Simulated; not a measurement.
# Electron scattering at the Σ3 (111) boundary in bcc Nb with Ti (substitutional)

How much does the Σ3 (111) boundary in bcc Nb with Ti (substitutional) reflect electrons?

Program: an electronic-structure code. Level of theory: plane-wave DFT, PBE, PAW files; relaxation of a bicrystal slab with its lowest layers held; PAW set soft_1, in the first sound run; inputs show where later runs differ. Results are calculated unless marked as measured.

### 1. Set-up

The cell holds 19 atoms: 18 Nb and 1 Ti. Its edges and angles: a = 4.676 Å, b = 4.676 Å, c = 29.134 Å, α = 90.0°, β = 90.0°, γ = 120.0°. It derives from Nb. built on the (1 1 1) plane; 2 overlapping atoms removed and the grains opened by 0 Å. Vacuum lies along c.

### 2. Relaxing the bicrystal

The boundary is built by mirroring the lower grain in the boundary plane and removing any atoms that overlap; then the Ti is put in at the boundary. A thin bicrystal slab is relaxed first, with the lowest layers held and the upper grain free to shift and open.

input.yaml reads:

```yaml
crystal:
  lattice:
    - [4.6758143013, 0.0, 0.0]
    - [-2.3379071506, 4.0493739683, 0.0]
    - [0.0, 0.0, 29.1344853525]
  atoms:
    - { symbol: Nb, position: [0.3333333334, 0.6666666667, 0.1716179277] }
    - { symbol: Nb, position: [0.6666666667, 0.3333333334, 0.2043779571] }
    - { symbol: Nb, position: [1.0e-10, 0.0, 0.2371379865] }
    - { symbol: Nb, position: [0.3333333334, 0.6666666667, 0.269898016] }
    - { symbol: Nb, position: [0.6666666667, 0.3333333334, 0.3026580454] }
    - { symbol: Nb, position: [0.0, 0.0, 0.3354180748] }
    - { symbol: Nb, position: [0.3333333334, 0.6666666667, 0.3681781042] }
    - { symbol: Nb, position: [0.6666666667, 0.3333333333, 0.4009381337] }
    - { symbol: Ti, position: [0.0, 0.0, 0.4336981631] }
    - { symbol: Nb, position: [0.3333333334, 0.6666666667, 0.4992182219] }
    - { symbol: Nb, position: [0.0, 0.0, 0.5319782514] }
    - { symbol: Nb, position: [0.6666666667, 0.3333333334, 0.5647382808] }
    - { symbol: Nb, position: [0.3333333334, 0.6666666667, 0.5974983102] }
    - { symbol: Nb, position: [1.0e-10, 0.0, 0.6302583397] }
    - { symbol: Nb, position: [0.6666666667, 0.3333333334, 0.6630183691] }
    - { symbol: Nb, position: [0.3333333334, 0.6666666667, 0.6957783985] }
    - { symbol: Nb, position: [1.0e-10, 1.0e-10, 0.7285384279] }
    - { symbol: Nb, position: [0.6666666668, 0.3333333334, 0.7612984574] }
    - { symbol: Nb, position: [0.3333333335, 0.6666666668, 0.7940584868] }
kpoints:
  mp_grid: { grid: [6, 6, 1] }
hamiltonian:
  xc: pbe
  pseudopotentials: { kind: paw, paw: { folder: soft_1 } }
scf:
  occupations: { method: fermi_dirac, width: 0.1 }
relax:
  f_tol: 0.03
  max_steps: 80
  constraints: [{ sites: [0, 1, 2, 3] }]
```

Command:

```
$ dft run input.yaml --threads 4 --pin off --max-ram 15360MiB --backend cpu --events-out ev --progress --plain --runs-dir out
```

Numbers of over 12 decimals in the logs are rounded to 6 here.

Output:

```text
Engine: dft, aarch64-unknown-linux-gnu
Pseudopotentials: kind: paw
Pseudopotential: Nb, paw, valence charge 13, recommended cutoff 420 eV (normal), soft_1/Nb.paw
Pseudopotential: Ti, paw, valence charge 12, recommended cutoff 420 eV (normal), soft_1/Ti.paw
Functional definition: PBE
  parameter kappa = 0.804
  parameter beta = 0.066725
  exchange = pbe_x(kappa = kappa, mu = beta*pi^2/3)
  correlation = pbe_c(beta = beta)
Crystal: 19 atoms, lattice volume = 551.636 Å³
Basis set: ecut = 420 eV, 10807 PW (Γ), exchange–correlation on 64×64×400 points (8 copies of the dense FFT grid, shifted against one another)
Bands: 148, of which v1, the nominal top of the filled ones, is band 123 counted from 1 (122 counted from 0)
Symmetry: 6 space group operations
Space group: P3m1 (ITA 156), of the structure as read, at distance tolerance 8.2e-5 Å
k-points: 7 of 36 (time reversal used)
Non-local potential: Nb, projectors of the file, l = 0: 3, l = 1: 2, l = 2: 2, l = 3: 1
Non-local potential: Ti, projectors of the file, l = 0: 3, l = 1: 2, l = 2: 3, l = 3: 1
PAW form: soft (Blöchl's): semilocal exchange-correlation on the pseudo side does not see the compensation charge
PAW one-centre angular grid: Nb, 590 points (default); XC on 64 Gauss nodes
PAW one-centre angular grid: Ti, 590 points (default); XC on 64 Gauss nodes
Initial density: superposition of atomic densities (neutral atoms: chi_scale 0, normalization atom)
Initial wavefunctions: pseudopotential atomic-orbital guess
Functional: x = pbe(κ = 0.804, μ = 0.219515), c = pbe(β = 0.066725)
SCF iter   1: F=—  HF=-84450.562269 eV  |F-HF|=—  |Δ(HF+E_count)|=         —  Δρ=7.77e-2  dr2=3.41e2  ethr=3.10e-3  ⟨swp⟩=8.7  Hψ=4700  notcnv=0
preconditioner: auto → LDOS  [metal: Δε(μ)=0.024 eV  Ē_g=3.543 eV  σ=0.100 eV  W_gap=0.06  n_scr=124 (ndim 8)  ℏωp=15.3 eV  f_vac=0.279  D(μ)=21.20/eV (n_scr^D=138)  β→1.0]
SCF iter   2: F=—  HF=-84446.035719 eV  |F-HF|=—  |Δ(HF+E_count)|=    4.53e0  Δρ=8.40e-2  dr2=6.18e2  ethr=3.10e-3  ⟨swp⟩=10.4  Hψ=5375  notcnv=0  defer=4
SCF iter   3: F=—  HF=-84433.539941 eV  |F-HF|=—  |Δ(HF+E_count)|=    1.25e1  Δρ=2.10e-2  dr2=1.39e1  ethr=3.10e-3  ⟨swp⟩=10.0  Hψ=3389  notcnv=0  defer=2
SCF iter   4: F=—  HF=-84432.798654 eV  |F-HF|=—  |Δ(HF+E_count)|=   7.41e-1  Δρ=5.92e-3  dr2=1.18e0  ethr=3.10e-3  ⟨swp⟩=4.4  Hψ=1658  notcnv=0  defer=2
SCF iter   5: F=—  HF=-84432.775193 eV  |F-HF|=—  |Δ(HF+E_count)|=   2.35e-2  Δρ=3.02e-3  dr2=5.61e-1  ethr=4.80e-4  ⟨swp⟩=6.9  Hψ=1841  notcnv=0  defer=3
SCF iter   6: F=—  HF=-84432.763541 eV  |F-HF|=—  |Δ(HF+E_count)|=   1.17e-2  Δρ=8.48e-4  dr2=5.41e-3  ethr=2.28e-4  ⟨swp⟩=2.0  Hψ=1381  notcnv=0
SCF iter   7: F=—  HF=-84432.762156 eV  |F-HF|=—  |Δ(HF+E_count)|=   1.39e-3  Δρ=2.62e-4  dr2=6.03e-4  ethr=2.20e-6  ⟨swp⟩=2.7  Hψ=1928  notcnv=0
SCF iter   8: F=—  HF=-84432.762311 eV  |F-HF|=—  |Δ(HF+E_count)|=   1.55e-4  Δρ=9.50e-5  dr2=2.58e-4  ethr=2.45e-7  ⟨swp⟩=2.1  Hψ=1853  notcnv=0
SCF iter   9: F=-84432.762306 eV  HF=-84432.762320 eV  |F-HF|=1.39e-5  |Δ(HF+E_count)|=   8.61e-6  Δρ=3.45e-5  dr2=2.20e-5  ethr=9.15e-9  ⟨swp⟩=3.9  Hψ=3726  notcnv=0
SCF 1 converged in 9 iterations: F = -84432.762306 eV  dr2 = 2.20e-5
  greatest PAW one-centre occupation: 0.999 electrons in one spin orbital (limit 2), on the Ti atom at site 8 (counted from 0), in its partial waves of l = 0
relax step   1: F+E_penalty+E_count = -84432.76230574 eV  Δ(F+E_penalty+E_count) = +0.000e0 eV  max|allowed force component| = 1.770e0 eV/Å  Δτ_max = 0.0000 Å  (9 SCF iters, dr2 threshold 2.25e-5 eV, accepted)
Initial density: handed on by an earlier stage of this run
Initial wavefunctions: those handed on with the density
iter 1 solved again at ethr=2.52e-3 eV; its pass at ethr=3.10e-3 eV (dr2=6.20e0 eV) is discarded
SCF iter   1: F=—  HF=-84433.592512 eV  |F-HF|=—  |Δ(HF+E_count)|=         —  Δρ=1.30e-2  dr2=6.66e0  ethr=2.52e-3  ⟨swp⟩=1.3  Hψ=3920  notcnv=0
preconditioner: auto → LDOS  [metal: Δε(μ)=0.015 eV  Ē_g=2.968 eV  σ=0.100 eV  W_gap=0.04  n_scr=124 (ndim 8)  ℏωp=15.3 eV  f_vac=0.289  D(μ)=29.41/eV (n_scr^D=274)  β→1.0]
SCF iter   2: F=—  HF=-84433.384533 eV  |F-HF|=—  |Δ(HF+E_count)|=   2.08e-1  Δρ=3.53e-3  dr2=2.76e-1  ethr=2.52e-3  ⟨swp⟩=2.4  Hψ=1103  notcnv=0
SCF iter   3: F=—  HF=-84433.382081 eV  |F-HF|=—  |Δ(HF+E_count)|=   2.45e-3  Δρ=1.81e-3  dr2=5.73e-2  ethr=1.12e-4  ⟨swp⟩=2.0  Hψ=1609  notcnv=0
SCF iter   4: F=—  HF=-84433.374584 eV  |F-HF|=—  |Δ(HF+E_count)|=   7.50e-3  Δρ=5.18e-4  dr2=3.47e-3  ethr=2.33e-5  ⟨swp⟩=2.0  Hψ=1711  notcnv=0
SCF iter   5: F=—  HF=-84433.374084 eV  |F-HF|=—  |Δ(HF+E_count)|=   5.00e-4  Δρ=1.27e-4  dr2=1.71e-4  ethr=1.41e-6  ⟨swp⟩=3.0  Hψ=1926  notcnv=0
SCF iter   6: F=-84433.374099 eV  HF=-84433.374117 eV  |F-HF|=1.73e-5  |Δ(HF+E_count)|=   3.27e-5  Δρ=4.36e-5  dr2=3.04e-5  ethr=4.07e-8  ⟨swp⟩=3.0  Hψ=3749  notcnv=0
SCF 2 converged in 6 iterations: F = -84433.374099 eV  dr2 = 3.04e-5
relax step   2: F+E_penalty+E_count = -84433.37409939 eV  Δ(F+E_penalty+E_count) = -6.118e-1 eV  max|allowed force component| = 6.461e-1 eV/Å  Δτ_max = 0.1948 Å  (6 SCF iters, dr2 threshold 1.00e-4 eV, accepted)
SCF iter   1: F=—  HF=-84434.248330 eV  |F-HF|=—  |Δ(HF+E_count)|=         —  Δρ=2.08e-2  dr2=2.73e1  ethr=3.10e-3  ⟨swp⟩=7.0  Hψ=2783  notcnv=0
preconditioner: auto → LDOS  [metal: Δε(μ)=0.014 eV  Ē_g=3.002 eV  σ=0.100 eV  W_gap=0.03  n_scr=124 (ndim 8)  ℏωp=15.3 eV  f_vac=0.294  D(μ)=27.49/eV (n_scr^D=242)  β→1.0]
SCF iter   2: F=—  HF=-84433.773249 eV  |F-HF|=—  |Δ(HF+E_count)|=   4.75e-1  Δρ=5.07e-3  dr2=5.92e-1  ethr=3.10e-3  ⟨swp⟩=2.0  Hψ=1290  notcnv=0
SCF iter   3: F=—  HF=-84433.767114 eV  |F-HF|=—  |Δ(HF+E_count)|=   6.14e-3  Δρ=3.08e-3  dr2=1.43e-1  ethr=2.41e-4  ⟨swp⟩=2.3  Hψ=1922  notcnv=0
SCF iter   4: F=—  HF=-84433.746623 eV  |F-HF|=—  |Δ(HF+E_count)|=   2.05e-2  Δρ=6.18e-4  dr2=7.99e-3  ethr=5.81e-5  ⟨swp⟩=2.1  Hψ=1666  notcnv=0
SCF iter   5: F=—  HF=-84433.746004 eV  |F-HF|=—  |Δ(HF+E_count)|=   6.18e-4  Δρ=1.98e-4  dr2=7.60e-4  ethr=3.25e-6  ⟨swp⟩=3.0  Hψ=1886  notcnv=0
SCF iter   6: F=—  HF=-84433.745982 eV  |F-HF|=—  |Δ(HF+E_count)|=   2.17e-5  Δρ=6.55e-5  dr2=7.17e-5  ethr=3.09e-7  ⟨swp⟩=2.0  Hψ=1811  notcnv=0
SCF iter   7: F=-84433.745980 eV  HF=-84433.745982 eV  |F-HF|=1.93e-6  |Δ(HF+E_count)|=   9.83e-8  Δρ=1.84e-5  dr2=4.68e-6  ethr=1.06e-8  ⟨swp⟩=5.0  Hψ=3122  notcnv=0
SCF 3 converged in 7 iterations: F = -84433.745980 eV  dr2 = 4.68e-6
relax step   3: F+E_penalty+E_count = -84433.74598036 eV  Δ(F+E_penalty+E_count) = -3.719e-1 eV  max|allowed force component| = 4.359e-1 eV/Å  Δτ_max = 0.1945 Å  (7 SCF iters, dr2 threshold 2.61e-5 eV, accepted)
[... from here on, the SCF cycles and remarks between the steps are left out ...]
relax step   4: F+E_penalty+E_count = -84434.01369228 eV  Δ(F+E_penalty+E_count) = -2.677e-1 eV  max|allowed force component| = 2.433e-1 eV/Å  Δτ_max = 0.1947 Å  (7 SCF iters, dr2 threshold 2.53e-5 eV, accepted)
relax step   5: F+E_penalty+E_count = -84434.20541038 eV  Δ(F+E_penalty+E_count) = -1.917e-1 eV  max|allowed force component| = 3.176e-1 eV/Å  Δτ_max = 0.1945 Å  (7 SCF iters, dr2 threshold 1.84e-5 eV, accepted)
relax step   6: F+E_penalty+E_count = -84434.36085924 eV  Δ(F+E_penalty+E_count) = -1.554e-1 eV  max|allowed force component| = 2.494e-1 eV/Å  Δτ_max = 0.2000 Å  (7 SCF iters, dr2 threshold 3.14e-5 eV, accepted)
relax step   7: F+E_penalty+E_count = -84434.46189089 eV  Δ(F+E_penalty+E_count) = -1.010e-1 eV  max|allowed force component| = 9.635e-2 eV/Å  Δτ_max = 0.1925 Å  (7 SCF iters, dr2 threshold 3.84e-5 eV, accepted)
relax step   8: F+E_penalty+E_count = -84434.49561247 eV  Δ(F+E_penalty+E_count) = -3.372e-2 eV  max|allowed force component| = 2.048e-1 eV/Å  Δτ_max = 0.2000 Å  (8 SCF iters, dr2 threshold 1.39e-6 eV, accepted)
relax step   9: F+E_penalty+E_count = -84434.50215453 eV  Δ(F+E_penalty+E_count) = -6.542e-3 eV  max|allowed force component| = 1.687e-1 eV/Å  Δτ_max = 0.1032 Å  (6 SCF iters, dr2 threshold 6.26e-6 eV, accepted)
relax step  10: F+E_penalty+E_count = -84434.50532511 eV  Δ(F+E_penalty+E_count) = -3.171e-3 eV  max|allowed force component| = 2.470e-1 eV/Å  Δτ_max = 0.0805 Å  (6 SCF iters, dr2 threshold 1.93e-5 eV, accepted)
relax step  11: F+E_penalty+E_count = -84434.51026579 eV  Δ(F+E_penalty+E_count) = -4.941e-3 eV  max|allowed force component| = 3.197e-2 eV/Å  Δτ_max = 0.0727 Å  (5 SCF iters, dr2 threshold 4.14e-5 eV, accepted)
relax step  12: F+E_penalty+E_count = -84434.51027299 eV  Δ(F+E_penalty+E_count) = -7.201e-6 eV  max|allowed force component| = 3.318e-2 eV/Å  Δτ_max = 0.0000 Å  (4 SCF iters, accepted)
SCF iter   1: F=—  HF=-84434.512265 eV  |F-HF|=—  |Δ(HF+E_count)|=         —  Δρ=9.44e-4  dr2=3.73e-2  ethr=1.46e-4  ⟨swp⟩=2.0  Hψ=1740  notcnv=0
preconditioner: auto → LDOS  [metal: Δε(μ)=0.010 eV  Ē_g=3.139 eV  σ=0.100 eV  W_gap=0.02  n_scr=124 (ndim 8)  ℏωp=15.3 eV  f_vac=0.325  D(μ)=24.02/eV (n_scr^D=194)  β→1.0]
SCF iter   2: F=—  HF=-84434.510869 eV  |F-HF|=—  |Δ(HF+E_count)|=   1.40e-3  Δρ=2.64e-4  dr2=5.40e-4  ethr=1.52e-5  ⟨swp⟩=1.1  Hψ=1198  notcnv=0
SCF iter   3: F=—  HF=-84434.510907 eV  |F-HF|=—  |Δ(HF+E_count)|=   3.77e-5  Δρ=1.57e-4  dr2=3.11e-4  ethr=2.19e-7  ⟨swp⟩=2.9  Hψ=1989  notcnv=0
SCF iter   4: F=—  HF=-84434.510842 eV  |F-HF|=—  |Δ(HF+E_count)|=   6.44e-5  Δρ=3.03e-5  dr2=6.97e-6  ethr=1.26e-7  ⟨swp⟩=2.1  Hψ=1788  notcnv=0
SCF iter   5: F=—  HF=-84434.510912 eV  |F-HF|=—  |Δ(HF+E_count)|=   6.93e-5  Δρ=8.84e-6  dr2=1.00e-6  ethr=2.83e-9  ⟨swp⟩=3.0  Hψ=2043  notcnv=0
SCF iter   6: F=-84434.510912 eV  HF=-84434.510912 eV  |F-HF|=4.34e-8  |Δ(HF+E_count)|=   9.75e-8  Δρ=2.83e-6  dr2=9.80e-8  ethr=4.07e-11  ⟨swp⟩=3.3  Hψ=4190  notcnv=0
SCF 13 converged in 6 iterations: F = -84434.510912 eV  dr2 = 9.80e-8
relax step  13: F+E_penalty+E_count = -84434.51091160 eV  Δ(F+E_penalty+E_count) = -6.386e-4 eV  max|allowed force component| = 1.438e-2 eV/Å  Δτ_max = 0.0308 Å  (6 SCF iters, accepted)
SCF converged after 6 iterations
Free energy (F): -84434.510912 eV
Harris-Foulkes:  -84434.510912 eV  (|F-HF|=4.34e-8)
Internal energy: -84433.714849 eV  (E = F + TS)
E sigma→0 (E₀):  -84434.112880 eV
Entropy (-TS):   -0.796062 eV (-41.898 meV/atom)
Fermi energy:    9.630748 eV
--- Per-component energies (eV) ---
  E_band       = -3343.366051
  E_kinetic    = 6992.465235
  E_local      = -214886.139245  (includes V_loc(G=0)·N_el)
  E_nonlocal   = 1779.381764
  E_hartree    = 104408.729111
  E_xc         = -3092.291878
  E_vxc        = -3747.800745  (∫ρ·V_xc dr)
  E_paw        = -56525.036333  (= ΣΔE_a)
  E_vpaw       = -2298.735572  (= ΣTr[D̂ρ^β])
  E_aug_tail   = 0.000673  (compensation charges beyond the density's cutoff)
  E_ewald      = 76889.175824
  E_smearing   = -0.796062  (= −TS)
  E_closure    = 0.000000  (closes the sum)
  Σ components = -84434.510912   (vs F -84434.510912, Δ=0.00e0)
--- Forces (eV/Å), atoms counted from 1 ---
  atom   1  Nb     0.00000000     0.00000000     1.63033925
  atom   2  Nb    -0.00000000    -0.00000000     0.11397825
  atom   3  Nb    -0.00000000    -0.00000000    -1.14843098
  atom   4  Nb     0.00000000     0.00000000    -0.60392592
  atom   5  Nb     0.00000000     0.00000000     0.00758818
  atom   6  Nb     0.00000000    -0.00000000    -0.00230813
  atom   7  Nb     0.00000000    -0.00000000    -0.00687627
  atom   8  Nb     0.00000000     0.00000000     0.00495865
  atom   9  Ti    -0.00000000    -0.00000000    -0.00096663
  atom  10  Nb    -0.00000000    -0.00000000    -0.00253441
  atom  11  Nb     0.00000000    -0.00000000    -0.00212478
  atom  12  Nb     0.00000000     0.00000000     0.00351810
  atom  13  Nb     0.00000000    -0.00000000     0.00152814
  atom  14  Nb     0.00000000    -0.00000000    -0.00615036
  atom  15  Nb     0.00000000     0.00000000     0.01065681
  atom  16  Nb     0.00000000     0.00000000     0.01438166
  atom  17  Nb     0.00000000    -0.00000000    -0.00569399
  atom  18  Nb     0.00000000    -0.00000000     0.00447476
  atom  19  Nb     0.00000000     0.00000000    -0.01234056
  max |Σ_I F_I| component: 7.18e-5 eV/Å
--- Relaxed structure (13 steps of the walk, 13 accepted, 0 SCFs on fresh bases) ---
  F+E_penalty+E_count = -84434.51091160 eV   max|allowed force component| = 1.438e-2 eV/Å
  atoms:
    - { symbol: Nb, position: [0.333333, 0.666667, 0.171618] }
    - { symbol: Nb, position: [0.666667, 0.333333, 0.204378] }
    - { symbol: Nb, position: [4.367932278142817e-18, 1.6719584547849462e-17, 0.237138] }
    - { symbol: Nb, position: [0.333333, 0.666667, 0.269898] }
    - { symbol: Nb, position: [0.666667, 0.333333, 0.302325] }
    - { symbol: Nb, position: [0, 0, 0.330482] }
    - { symbol: Nb, position: [0.333333, 0.666667, 0.368634] }
    - { symbol: Nb, position: [0.666667, 0.333333, 0.420196] }
    - { symbol: Ti, position: [0, 0, 0.415898] }
    - { symbol: Nb, position: [0.333333, 0.666667, 0.465062] }
    - { symbol: Nb, position: [0, 0, 0.502861] }
    - { symbol: Nb, position: [0.666667, 0.333333, 0.531002] }
    - { symbol: Nb, position: [0.333333, 0.666667, 0.564327] }
    - { symbol: Nb, position: [4.3679322781428136e-18, 1.6719584547849456e-17, 0.597807] }
    - { symbol: Nb, position: [0.666667, 0.333333, 0.629880] }
    - { symbol: Nb, position: [0.333333, 0.666667, 0.661457] }
    - { symbol: Nb, position: [1.327800943371112e-17, 1.396157218888986e-17, 0.698049] }
    - { symbol: Nb, position: [0.666667, 0.333333, 0.725413] }
    - { symbol: Nb, position: [0.333333, 0.666667, 0.750047] }
```

Run time: 3.5 min. Hardware: 4 threads of Arm Neoverse V1, shared host; peak memory 1.8 GiB.

Relaxation path:

```csv
step,energy less that of the first step (eV),largest force component (eV/Å)
1,0.0000,1.7702
2,-0.6118,0.6461
3,-0.9837,0.4359
4,-1.2514,0.2433
5,-1.4431,0.3176
6,-1.5986,0.2494
7,-1.6996,0.0964
8,-1.7333,0.2048
9,-1.7398,0.1687
10,-1.7430,0.2470
11,-1.7480,0.0320
12,-1.7480,0.0332
13,-1.7486,0.0144
```

Forces are held to the 6 operations that the run works with; a distortion that breaks them can't arise in this run.

The atoms that moved most (Å):

```csv
atom,dx,dy,dz,length
Nb19,0.000,0.000,-1.282,1.282
Nb18,0.000,0.000,-1.046,1.046
Nb16,0.000,0.000,-1.000,1.000
Nb10,0.000,0.000,-0.995,0.995
Nb12,0.000,0.000,-0.983,0.983
Nb13,0.000,0.000,-0.966,0.966
Nb15,0.000,0.000,-0.965,0.965
Nb14,0.000,0.000,-0.945,0.945
```

Numbers from this step:

```yaml
free_energy: -84434.5109 eV
energy_at_zero_smearing: -84434.1129 eV
fermi_energy: 9.631 eV
```

The largest force component on a free atom ends at 0.014 eV/Å, under the tolerance of 0.03, after 13 steps.

(Continued in part 2 of 2.)

[Logs are printed without paths, hosts, clocks, repeated set-up lines and the standing remarks that a program may print on its own settings, such as how far it seeks lower states.]

[Hosts, paths, dates, database ids (printed as entryN), source tags and the programs' standing remarks are cut or masked in the printed files.]
